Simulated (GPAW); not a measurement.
# Ballistic transport through CO in line between two C chains, cheap and dear, part 2 of 2

Wanted: the zero-bias transmission of CO in line between two C chains on a ladder of levels, with run times.

GPAW 26.7.0; GPAW LCAO, PAW setups; Landauer transmission from Green's functions with principal layers (ASE), zero bias.

So far, transmission at the Fermi level (one spin): step 2 (GPAW, dzp, PBE, GPAW) 1.63; step 3 (basis szp(dzp), PBE, GPAW) 1.65; step 4 (basis sz(dzp), PBE, GPAW) 1.65; step 5 (LDA) 1.65. Also open channels of the lead at the Fermi level (one spin): 2 in steps 2, 3 and 5.

**8. Density threshold 0.01**

The Hamiltonian is taken from the last density. The density threshold is one of the tests that end the cycle; the energy must settle too, so a loose value may not be the test that decides.

This step: GPAW LCAO, PAW setups; Landauer transmission from Green's functions with principal layers (ASE), zero bias (GPAW 26.7.0).

Contents of run.py:

```python
import json
import numpy as np
from ase import Atoms
from ase.transport.calculators import TransportCalculator
from gpaw import GPAW, FermiDirac
from gpaw.lcao.tools import get_lcao_hamiltonian
from scipy.linalg import eigh

# The junction with lead layers at both ends, along the third cell vector
device = Atoms(
    ['C', 'C', 'C', 'C', 'C', 'C', 'C', 'O', 'C', 'C', 'C', 'C', 'C', 'C'],
    positions=[
        [4.50000, 4.50000, 0.64000],
        [4.50000, 4.50000, 1.92000],
        [4.50000, 4.50000, 3.20000],
        [4.50000, 4.50000, 4.48000],
        [4.50000, 4.50000, 5.76000],
        [4.50000, 4.50000, 7.04000],
        [4.50000, 4.50000, 8.32000],
        [4.50000, 4.50000, 9.48000],
        [4.50000, 4.50000, 10.64990],
        [4.50000, 4.50000, 11.92990],
        [4.50000, 4.50000, 13.20990],
        [4.50000, 4.50000, 14.48990],
        [4.50000, 4.50000, 15.76990],
        [4.50000, 4.50000, 17.04990]],
    cell=[[9.0, 0.0, 0.0], [0.0, 9.0, 0.0], [0.0, 0.0, 17.6899]],
    pbc=True)

# One principal layer of the lead: the first 4 atoms of the device
lead = Atoms(
    ['C', 'C', 'C', 'C'],
    positions=[
        [4.50000, 4.50000, 0.64000],
        [4.50000, 4.50000, 1.92000],
        [4.50000, 4.50000, 3.20000],
        [4.50000, 4.50000, 4.48000]],
    cell=[[9.0, 0.0, 0.0], [0.0, 9.0, 0.0], [0.0, 0.0, 5.12]],
    pbc=True)

settings = dict(mode='lcao', basis='dzp', xc='PBE', h=0.18,
                occupations=FermiDirac(0.1), maxiter=250,
                mixer=dict(beta=0.1, nmaxold=8, weight=100.0),
                convergence=dict(density=0.01))
energies = np.arange(-2, 2 + 1e-9, 0.05)
eta = 0.0001
n1, n2 = 1, 1
# k and -k transmit alike, so half of the mesh across the current serves
mesh = [(i, j) for i in range(n1) for j in range(n2) if (i, j) <= (-i % n1, -j % n2)]
weights = np.array([1 if (i, j) == (-i % n1, -j % n2) else 2 for i, j in mesh]) / (n1 * n2)

# [... helper functions left out ...]
fermi_lead = ground_state(lead, (1, 1, 22), 'lead.txt')
fermi_device = ground_state(device, (1, 1, 4), 'device.txt')
# [... loop over the mesh left out, but for ...]
        # Shift the lead onto the potential of the device's first layer
        shift = ((H[:, 0, 0] - H0[:, 0, 0]) / S0[0, 0]).real.mean()
# [...]
kT = 8.617333e-5 * 500
bias = [0.1, 0.2, 0.5, 1.0, 1.5, 2.0]
# [... integrals and printing left out ...]
```

Command:

```console
OMP_NUM_THREADS=1 OPENBLAS_NUM_THREADS=1 python run.py
```

Log:

```text
basis functions: device 182, principal layer 52
Fermi level: lead -4.2223 eV, device -3.6661 eV; lead shifted by -0.0628 eV
largest coupling past the next layer 1.00e-04 eV, largest misfit of the first layer 0.041 eV
  E-E_F (eV)   T (one spin)  channels
    -2.000    1.5946e+00    2.0000
    -1.950    1.5967e+00    2.0000
    -1.900    1.5988e+00    2.0000
    -1.850    1.6008e+00    2.0000
    -1.800    1.6029e+00    2.0000
    -1.750    1.6049e+00    2.0000
    -1.700    1.6069e+00    2.0000
    -1.650    1.6089e+00    2.0000
    -1.600    1.6109e+00    2.0000
    -1.550    1.6128e+00    2.0000
    -1.500    1.6147e+00    2.0000
    -1.450    1.6166e+00    2.0000
    -1.400    1.6183e+00    2.0000
    -1.350    1.6201e+00    2.0000
    -1.300    1.6218e+00    2.0000
    -1.250    1.6234e+00    2.0000
[...]
1.650    1.5469e+00    2.0000
     1.700    1.5440e+00    2.0000
     1.750    1.5410e+00    2.0000
     1.800    1.5381e+00    2.0000
     1.850    1.5351e+00    2.0000
     1.900    1.5322e+00    2.0000
     1.950    1.5292e+00    2.0000
     2.000    1.5263e+00    2.0000
conductance at 500 K: 1.6287 G0 a cell; thermopower 0.1963 uV/K
current from the zero-bias T(E) at 0.1 V: 12.619 uA
current from the zero-bias T(E) at 0.2 V: 25.237 uA
current from the zero-bias T(E) at 0.5 V: 63.077 uA
current from the zero-bias T(E) at 1.0 V: 126.04 uA
current from the zero-bias T(E) at 1.5 V: 188.8 uA
current from the zero-bias T(E) at 2.0 V: 251.25 uA
```

Elapsed: 44 s, on 1 thread of Arm Neoverse N1, shared host; peak memory 0.82 GiB.

The run finished with changed settings (conv = 0.01); it serves as a test.

Side by side:

```csv
quantity,this run,sound run,difference
conductance (G₀),1.6287,1.6269,0.00181
largest coupling past the next principal layer (eV),1.004e-4,1.004e-4,-7.1e-11
largest misfit of the first principal layer (eV),0.041023,0.055971,-0.0149
shift that aligns the lead (eV),-0.062831,-0.044517,-0.0183
transmission at the Fermi level (one spin),1.6289,1.6270,0.00182
```

**9. A second varied run**

A last run, with other settings again.

run.py, as its differences from that of step 8:

```diff
@@ -41,5 +41,5 @@
 settings = dict(mode='lcao', basis='dzp', xc='PBE', h=0.18,
-                occupations=FermiDirac(0.1), maxiter=250,
+                occupations=FermiDirac(0.1), maxiter=3,
                 mixer=dict(beta=0.1, nmaxold=8, weight=100.0),
-                convergence=dict(density=0.01))
+                convergence=dict(density=0.0001))
 energies = np.arange(-2, 2 + 1e-9, 0.05)
```

Log:

```text
gpaw.KohnShamConvergenceError
```

Run time: 6.5 s. Hardware: 1 thread; peak memory 0.29 GiB.

The run stopped without converging, so none of its numbers is a property of the system.

The fault put into the input: too few SCF iterations (maxiter = 3).

**10. Results**

```
conductance                                        : 1.63 G₀
transmission at the Fermi level, mean of the spins : 1.63
thermopower                                        : about 0 (under 1.5 μV/K)
open channels of the lead there                    : 2
```

**Reading.** In the dzp basis the junction conducts 1.63 G₀ at 500 K, with T = 1.63 a spin at the Fermi level; the sz basis reaches that conductance within 10 %. The scatterer reflects about 19 % of the incoming channels at the Fermi level. At the Fermi level two eigenchannels carry the current (0.81 and 0.81). Measured against the first run (dzp), the nearest curve is that of dzp-LDA (r.m.s. 0.017) and the farthest that of sz (0.023). Over the compared runs wall time goes from 31 s (sz) to 55 s (dzp), on a shared host. The geometry was built from estimated bond lengths and not relaxed, so the numbers describe this model structure. An evenly spaced straight chain is an idealisation: free chains tend to dimerise, zigzag or, where a band edge lies near the Fermi level, turn magnetic. The currents use the zero-bias T(E) throughout, which holds only while the bias is small against the distance to the nearest feature.

[Logs are printed without paths, hosts, clocks, repeated set-up lines and the standing remarks that a program may print on its own settings, such as how far it seeks lower states.]

[Hosts, paths, dates, database ids (printed as entryN), source tags and the programs' standing remarks are cut or masked in the printed files.]
